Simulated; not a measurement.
# λ, α²F and ρ(T) of Ir(100) film of 2 layers

The plan: relax Ir(100) film of 2 layers, check its phonons, and, if the lattice is stable, compute its Eliashberg function and ρ(T).

Program: an electronic-structure code. Level of theory: DFT PBE, scalar-relativistic, plane waves, PAW; PAW set soft_1. Results are calculated unless marked as measured.

This is a report of a sequence of runs, with most program output left out.

## 1. Starting point

The cell holds 2 atoms: 2 Ir. Cell: a = 2.715 Å, b = 2.715 Å, c = 12.920 Å, α = 90.0°, β = 90.0°, γ = 90.0°. It derives from Ir. Vacuum lies along c.

## 2. Rough relaxation

The start is far from rest, so a relaxation with loose thresholds does the first part.

File input.yaml:

```yaml
crystal:
  lattice:
    - [2.71529, 0.0, 0.0]
    - [0.0, 2.71529, 0.0]
    - [0.0, 0.0, 12.92]
  atoms:
    - { symbol: Ir, position: [0.0, 0.0, 0.42569659] }
    - { symbol: Ir, position: [0.5, 0.5, 0.57430341] }
  periodic: [true, true, false]
kpoints:
  mp_grid: { grid: [8, 8, 1] }
hamiltonian:
  xc: pbe
  pseudopotentials: { kind: paw, paw: { folder: soft_1 } }
scf:
  occupations: { method: gaussian, width: 0.1 }
output:
  forces: true
  stress: true
  eigenvalues: true
relax:
  adjacent_minimum: "off"
  f_tol: 0.05
  max_steps: 80
  cell: { stress_2d_tol: 0.02 }
```

Started as:

```console
$ dft run input.yaml --threads 4 --pin off --max-ram 20480MiB --backend cpu --events-out ev --progress --plain --runs-dir out
```

Wall time 12 s (4 threads of Arm Neoverse V1, shared host); peak memory 0.47 GiB.

Relaxation path:

```csv
step,energy less that of the first step (eV),largest force component (eV/Å),volume (Å³)
1,0.0000,1.6299,203.78
2,0.4030,4.9204,186.35
3,-0.1679,0.6404,197.02
4,-0.1872,0.1410,194.86
5,-0.1884,0.0251,195.28
6,-0.1886,0.0121,195.96
7,-0.1886,0.0011,195.86
8*,-0.1880,0.0007,195.86
```

Relaxation steps marked * repeat the geometry before them on a plane-wave basis chosen anew for their cell, so energy and pressure can jump there. Relaxation step 2 was tried and not accepted.

The run keeps the 16 symmetry operations that it works with, so distortions that break them were not tested.

```csv
cell as run,before,after,change
a (Å),2.715,2.662,-2.0 %
b (Å),2.715,2.662,-2.0 %
```

The atoms that moved most (Å, along periodic axes as changes of fractional coordinates times the final cell, across vacuum about the mean position):

```csv
atom,dx,dy,dz,length
Ir1,0.000,0.000,0.057,0.057
Ir2,0.000,0.000,-0.057,0.057
```

Final coordinates:

```cif
data_structure
_symmetry_space_group_name_H-M 'P 1'
_symmetry_Int_Tables_number 1
_cell_length_a 2.6620
_cell_length_b 2.6620
_cell_length_c 27.6400
_cell_angle_alpha 90.000
_cell_angle_beta 90.000
_cell_angle_gamma 90.000
_cell_volume 195.86
loop_
_atom_site_label
_atom_site_type_symbol
_atom_site_fract_x
_atom_site_fract_y
_atom_site_fract_z
_atom_site_occupancy
Ir1 Ir 0.00000 0.00000 0.20104 1
Ir2 Ir 0.50000 0.50000 0.26640 1
```

Numbers from this step:

| Item | Value |
| --- | --- |
| metallic on mesh | yes |
| gap on the k-mesh | 0 eV |

The relaxation ends with a largest force component of 7.0e-4 eV/Å.

## 3. Relaxation

The structure is brought to rest under this functional.

File input.yaml:

```yaml
crystal:
  lattice:
    - [2.6619691146, 0.0, 0.0]
    - [0.0, 2.6619691146, 0.0]
    - [0.0, 0.0, 27.6400002288]
  atoms:
    - { symbol: Ir, position: [0.0, 0.0, 0.2010396606] }
    - { symbol: Ir, position: [0.5, 0.5, 0.2663988305] }
  periodic: [true, true, false]
kpoints:
  mp_grid: { grid: [12, 12, 1] }
hamiltonian:
  xc: pbe
  pseudopotentials: { kind: paw, paw: { folder: soft_1 } }
scf:
  occupations: { method: gaussian, width: 0.1 }
output:
  forces: true
  stress: true
  eigenvalues: true
  write_density: true
  write_potential: true
  elf: true
  volumetric_format: npy
relax:
  adjacent_minimum: "off"
  f_tol: 0.005
  max_steps: 80
  cell: { stress_2d_tol: 0.02 }
```

It took 12 s on 4 threads; peak memory 0.5 GiB.

Relaxation path:

```csv
step,energy less that of the first step (eV),largest force component (eV/Å),volume (Å³)
1,0.0000,0.0648,195.86
2,-0.0003,0.0280,195.58
3,-0.0003,0.0005,195.38
4,-0.0003,0.0006,195.38
```

The log counts 1 steps on a newly chosen plane-wave basis, not all of them marked here; energy and pressure can jump at such steps.

```csv
cell as run,before,after,change
a (Å),2.662,2.659,-0.1 %
b (Å),2.662,2.659,-0.1 %
```

The relaxed structure:

```xyz
2
Lattice="2.6587 0.0000 0.0000 0.0000 2.6587 0.0000 0.0000 0.0000 27.6400" Properties=species:S:1:pos:R:3
Ir    0.0000    0.0000    5.5522
Ir    1.3294    1.3294    7.3678
```

Valence density in the ca plane at fractional y = 0.000, with atoms of Ir within 0.2 Å of it. It is the smooth field of the valence electrons, not physical close to the nuclei.

Values in e/Å³, 5 rows by 16 columns, each cell a mean:
```
0.0 0.0 0.0 0.0 0.5 6.3 2.2 0.2 0.1 0.0 0.0 0.0 0.0 0.0 0.0 0.0
0.0 0.0 0.0 0.0 0.2 1.4 0.6 0.4 0.1 0.0 0.0 0.0 0.0 0.0 0.0 0.0
0.0 0.0 0.0 0.0 0.1 0.5 0.4 0.4 0.2 0.0 0.0 0.0 0.0 0.0 0.0 0.0
0.0 0.0 0.0 0.0 0.3 2.7 1.0 0.3 0.1 0.0 0.0 0.0 0.0 0.0 0.0 0.0
0.0 0.0 0.0 0.0 0.6 7.7 2.8 0.2 0.1 0.0 0.0 0.0 0.0 0.0 0.0 0.0
```
Columns run along c (16.0 Å, from fractional 0.00 to 0.58 of the cell), rows up along a (2.7 Å). Atoms in or near the plane, at fractional coordinates: Ir at (0.20, 0.00).

ELF in the ca plane at fractional y = 0.000, with atoms of Ir within 0.2 Å of it. It is the smooth field of the valence electrons, not physical close to the nuclei.

Ten even steps from '0' (0.00) to '9' (0.57), each cell a mean:
```
00000000012458989854333321000000000000000000
00000000012346898654455432100000000000000000
00000000012345665445566542100000000000000000
00000000012467764444577643100000000000000000
00000000012455654445567642100000000000000000
00000000012345787554555532100000000000000000
00000000012357999754444431100000000000000000
00000000012469979953333321000000000000000000
```
Columns run along c (16.0 Å, from fractional 0.00 to 0.58 of the cell), rows up along a (2.7 Å). Atoms in or near the plane, at fractional coordinates: Ir at (0.20, 0.00).

Electrostatic potential energy in the ca plane at fractional y = 0.000, with atoms of Ir within 0.2 Å of it. With pseudopotentials it is smooth inside the atoms' cores, unlike the true potential.

Ten even steps from '0' (-62 eV) to '9' (0 eV), each cell a mean:
```
99999999999983000279999999999999999999999999
99999999999986201589999999999999999999999999
99999999999998656888889999999999999999999999
99999999999999888888889999999999999999999999
99999999999998877888889999999999999999999999
99999999999997423688999999999999999999999999
99999999999984000379999999999999999999999999
99999999999983000179999999999999999999999999
```
Columns run along c (16.0 Å, from fractional 0.00 to 0.58 of the cell; values clipped at the 3rd and 97th percentile), rows up along a (2.7 Å). Atoms in or near the plane, at fractional coordinates: Ir at (0.20, 0.00).

## 4. Tight relaxation

Residual forces and stress shift phonon frequencies, so the cell is relaxed again, with tight thresholds and the mesh and smearing of this input.

input.yaml, the sections that differ from step 3:

```yaml
crystal:
  lattice:
    - [2.6587300704, 0.0, 0.0]
    - [0.0, 2.6587300704, 0.0]
    - [0.0, 0.0, 27.6400002288]
  atoms:
    - { symbol: Ir, position: [0.0, 0.0, 0.2008771355] }
    - { symbol: Ir, position: [0.5, 0.5, 0.2665613556] }
  periodic: [true, true, false]
scf:
  occupations: { method: methfessel_paxton, width: 0.2 }
relax:
  adjacent_minimum: "off"
  f_tol: 0.001
  max_steps: 60
  cell: { stress_2d_tol: 0.002 }
# kpoints, hamiltonian, output: as in step 3
```

It took 14 s on 4 threads; peak memory 0.51 GiB.

Little changed from the start: no atom moved by 0.005 Å and no cell edge by 0.1 %.

Valence density in the ca plane at fractional y = 0.000, with atoms of Ir within 0.2 Å of it. It is the smooth field of the valence electrons, not physical close to the nuclei.

Values in e/Å³, 5 rows by 16 columns, each cell a mean:
```
0.0 0.0 0.0 0.0 0.5 6.3 2.2 0.2 0.1 0.0 0.0 0.0 0.0 0.0 0.0 0.0
0.0 0.0 0.0 0.0 0.2 1.4 0.6 0.4 0.1 0.0 0.0 0.0 0.0 0.0 0.0 0.0
0.0 0.0 0.0 0.0 0.1 0.5 0.4 0.4 0.2 0.0 0.0 0.0 0.0 0.0 0.0 0.0
0.0 0.0 0.0 0.0 0.3 2.7 1.0 0.3 0.1 0.0 0.0 0.0 0.0 0.0 0.0 0.0
0.0 0.0 0.0 0.0 0.6 7.7 2.8 0.2 0.1 0.0 0.0 0.0 0.0 0.0 0.0 0.0
```
Columns run along c (16.0 Å, from fractional 0.00 to 0.58 of the cell), rows up along a (2.7 Å). Atoms in or near the plane, at fractional coordinates: Ir at (0.20, 0.00).

ELF in the ca plane at fractional y = 0.000, with atoms of Ir within 0.2 Å of it. It is the smooth field of the valence electrons, not physical close to the nuclei.

Values, 5 rows by 16 columns, each cell a mean:
```
0.00 0.00 0.01 0.10 0.31 0.55 0.41 0.23 0.22 0.08 0.01 0.00 0.00 0.00 0.00 0.00
0.00 0.00 0.01 0.09 0.27 0.39 0.29 0.32 0.33 0.11 0.01 0.00 0.00 0.00 0.00 0.00
0.00 0.00 0.01 0.09 0.31 0.36 0.27 0.35 0.37 0.13 0.01 0.00 0.00 0.00 0.00 0.00
0.00 0.00 0.01 0.09 0.26 0.47 0.32 0.29 0.29 0.10 0.01 0.00 0.00 0.00 0.00 0.00
0.00 0.00 0.01 0.10 0.34 0.53 0.44 0.21 0.20 0.08 0.01 0.00 0.00 0.00 0.00 0.00
```
Columns run along c (16.0 Å, from fractional 0.00 to 0.58 of the cell), rows up along a (2.7 Å). Atoms in or near the plane, at fractional coordinates: Ir at (0.20, 0.00).

Electrostatic potential energy in the ca plane at fractional y = 0.000, with atoms of Ir within 0.2 Å of it. With pseudopotentials it is smooth inside the atoms' cores, unlike the true potential.

Values in eV, 5 rows by 16 columns, each cell a mean:
```
  0   0   0  -1 -12 -60 -32  -4  -1   0   0   0   0   0   0   0
  0   0   0   0  -5 -26 -13  -7  -3   0   0   0   0   0   0   0
  0   0   0   0  -3 -11  -8  -8  -3   0   0   0   0   0   0   0
  0   0   0   0  -7 -42 -19  -6  -2   0   0   0   0   0   0   0
  0   0   0  -1 -14 -62 -36  -3  -1   0   0   0   0   0   0   0
```
Columns run along c (16.0 Å, from fractional 0.00 to 0.58 of the cell; values clipped at the 3rd and 97th percentile), rows up along a (2.7 Å). Atoms in or near the plane, at fractional coordinates: Ir at (0.20, 0.00).

## 5. Phonons by linear response: q 2×2×1, k 6×6×1

Couplings are defined for a stable lattice alone, so phonons come first.

input.yaml, the sections that differ from step 4:

```yaml
crystal:
  lattice:
    - [2.6597333852, 0.0, 0.0]
    - [0.0, 2.6597333852, 0.0]
    - [0.0, 0.0, 27.6400002288]
  atoms:
    - { symbol: Ir, position: [0.0, 0.0, 0.2009236555] }
    - { symbol: Ir, position: [0.5, 0.5, 0.2665148356] }
  periodic: [true, true, false]
kpoints:
  mp_grid: { grid: [6, 6, 1] }
output:
  eigenvalues: true
phonons:
  method: dfpt
  qmesh: [2, 2, 1]
  temperatures: { t_max: 1000, t_step: 50 }
  qpath:
    path: [[0.0, 0.0, 0.0], [0.0, 0.5, 0.0], [0.5, 0.5, 0.0], [0.0, 0.0, 0.0]]
    npoints: 10
# hamiltonian, scf: as in step 4
# relax: removed
```

Run time: 33 s. Hardware: 4 threads; peak memory 0.68 GiB; 2.1 min of CPU time.

Numbers from this step:

* zero point energy: 0.04897 eV/cell
* share of imaginary modes in the plain interpolation between solved wavevectors: 0
* highest frequency, solved or plainly interpolated: 196.1 cm⁻¹

Solved on the 2×2×1 mesh alone; all other wavevectors are interpolated. The phonon branches at the labelled points (cm⁻¹):

```csv
point,branch 1,branch 2,branch 3,branch 4,branch 5,branch 6
Γ,0,0,0,156,156,175
halfway,45,56,92,142,176,181
X,94,94,106,106,195,195
halfway,122,122,137,137,186,186
M,153,153,162,162,169,169
halfway,80,101,113,165,171,176
Γ,0,0,0,156,156,175
```

Lowest modes at the softest wavevector of the mesh. Modes at q = (0.000, 0.500, 0.000):

```csv
mode,frequency (cm⁻¹)
1,94.0
2,94.0
3,106.0
4,106.0
5,195.0
6,195.0
```

Displacements in mode 2 (94.0 cm⁻¹), the largest set to 1, in the home cell (x, y, z of the real part, then of the imaginary part):
```
Ir1  0.00  0.13  0.99  0.00 -0.29  0.11
Ir2  0.00  0.58  0.23  0.00  0.07 -0.50
```

Displacements in mode 6 (195.0 cm⁻¹), the largest set to 1, in the home cell (x, y, z of the real part, then of the imaginary part):
```
Ir1  0.00  0.65  0.58  0.00  0.07 -0.03
Ir2  0.00 -1.00 -0.38  0.00  0.05 -0.04
```

Among the solved wavevectors the lowest mode, translations apart, is 94 cm⁻¹, so these are real on this k mesh.

## 6. Resistivity: q 2×2×1, k 6×6×1, scattering 12×12×1

The cheapest meshes give a first estimate and the cost of a run.

Changes to input.yaml since step 5:

```diff
@@ -25 +25,5 @@
     npoints: 10
+  electrical_resistivity:
+    mesh: [12, 12, 1]
+    temperatures: [20.0, 50.0, 77.0, 100.0, 150.0, 200.0, 300.0, 400.0, 600.0, 800.0]
+  electron_occupations: "off"
```

The job ended after 46 s (4 threads; peak memory 1.4 GiB).

Numbers from this step:

* cell height: 27.64 Å
* sheet resistance 300K: 166.3 Ω/square, mean in the plane
* resistivity at 300 K: 45.97 μΩ cm, mean of the axes, of the whole cell with its vacuum
* coupling constant λ: 0.4724
* density of states at the Fermi level: 2.188 states/eV a spin and cell
* log mean phonon energy ħω_log: 13.24 meV
* transport coupling constant λ_tr: 0.5645, 0.5645, 0 (xx, yy, zz)
* Drude plasma energy: 3.672, 3.672, 0 eV (xx, yy, zz), of the whole cell with its vacuum
* second-moment phonon energy ħω₂: 16.04 meV, from the broadened α²F curve
* coupling λ by branch: 0.0962, 0.118, 0.0697, 0.0783, 0.0557, 0.0549 (branches by rank of frequency)

The Eliashberg function α²F has structure finer than the step of the table below, so its rows give means over 1 meV, whole bins alone (the curve runs from 0.095 to 24.2 meV). Peaks (meV: height): α²F 19.8: 0.309, 21.7: 0.626, 22.1: 0.582; α²F tr 19.8: 0.406, 22.1: 0.694.

The Eliashberg function α²F by phonon energy; means over each step:

```csv
phonon energy (meV),α²F,α²F tr
1,9.1e-4,4.2e-4
2,0.00539,0.00266
3,0.0135,0.00858
4,0.0212,0.0160
5,0.0287,0.0246
6,0.0353,0.0357
7,0.0445,0.0547
8,0.0576,0.0784
9,0.0762,0.105
10,0.0953,0.126
11,0.127,0.161
12,0.169,0.215
13,0.200,0.262
14,0.189,0.255
15,0.187,0.246
16,0.193,0.242
17,0.203,0.249
18,0.221,0.285
19,0.221,0.302
20,0.218,0.301
21,0.163,0.197
22,0.497,0.579
23,0.343,0.344
```

Of the whole cell with its vacuum, so only the sheet resistance is a property of the layer; the means are those of the plane. Resistivity, by row:

```csv
T (K),ρ_xx (μΩ cm),ρ_yy,ρ_zz,"ρ by Ziman's lowest order, mean","ρ by relaxation times, mean",within 2 % of the coarser mesh
20,0.1573,0.1573,-,0.2618,0.1761,no
50,2.856,2.856,-,3.586,2.881,no
77,7.494,7.494,-,8.474,7.469,no
100,11.81,11.81,-,12.85,11.74,no
150,20.9,20.9,-,22.12,20.76,no
200,29.49,29.49,-,31.03,29.29,no
300,45.97,45.97,-,48.35,45.68,no
400,61.9,61.9,-,65.25,61.55,no
600,92.39,92.39,-,98.18,92.06,no
800,121.2,121.2,-,130.4,121.1,no
```

Some states were left unconverged by the eigensolver. By its own test the run is not converged in the mesh. λ = 0.472 and 166 Ω per square at 300 K. The run's own test puts 22 % between its two finest meshes on the component of the resistivity at 300 K that moves most, so it is not converged. By the run's own test λ moves by 21 % between its two finest scattering meshes.

## 7. Coupling and resistivity: q 3×3×1, k 9×9×1, scattering 12×12×1

The next rung changes the q mesh, which sets the reach of the force constants and couplings; the k mesh of the density and its response; the phonon self-energy between the q points, now taken in.

Changes to input.yaml since step 6:

```diff
@@ -10,3 +10,3 @@
 kpoints:
-  mp_grid: { grid: [6, 6, 1] }
+  mp_grid: { grid: [9, 9, 1] }
 hamiltonian:
@@ -20,3 +20,3 @@
   method: dfpt
-  qmesh: [2, 2, 1]
+  qmesh: [3, 3, 1]
   temperatures: { t_max: 1000, t_step: 50 }
@@ -28,2 +28 @@
     temperatures: [20.0, 50.0, 77.0, 100.0, 150.0, 200.0, 300.0, 400.0, 600.0, 800.0]
-  electron_occupations: "off"
```

It took 2 min on 4 threads; peak memory 2 GiB.

Numbers from this step:

```
zero point energy                                 : 0.04626 eV/cell
highest frequency, solved or plainly interpolated : 201.1 cm⁻¹
sheet resistance 300K                             : 177 Ω/square, mean in the plane
resistivity at 300 K                              : 48.93 μΩ cm, mean of the axes, of the whole cell with its vacuum
coupling constant λ                               : 0.5014
density of states at the Fermi level              : 2.178 states/eV a spin and cell
log mean phonon energy ħω_log                     : 12.81 meV
transport coupling constant λ_tr                  : 0.5998, 0.5998, 0 (xx, yy, zz)
Drude plasma energy                               : 3.685, 3.685, 0 eV (xx, yy, zz), of the whole cell with its vacuum
second-moment phonon energy ħω₂                   : 15 meV, from the broadened α²F curve
coupling λ by branch                              : 0.123, 0.0972, 0.109, 0.0814, 0.0612, 0.0293 (branches by rank of frequency)
```

Some states were left unconverged by the eigensolver. By its own test the run is not converged in the mesh. λ = 0.501 and 177 Ω per square at 300 K, against 0.472 and 166 in the run with q 2×2×1, k 6×6×1, scattering 12×12×1 (+6.1 % and +6.4 %). The run's own test puts 29 % between its two finest meshes on the component of the resistivity at 300 K that moves most, more than that change; on the next coarser mesh the mean ρ changes by +12.9 % between the two runs, against +6.4 % on the finest. By the run's own test λ moves by 19 % between its two finest scattering meshes.

(Part 1 of 2 ends here.)

[Logs are printed without paths, hosts, clocks, repeated set-up lines and the standing remarks that a program may print on its own settings, such as how far it seeks lower states.]

[Hosts, paths, dates, database ids (printed as entryN), source tags and the programs' standing remarks are cut or masked in the printed files.]
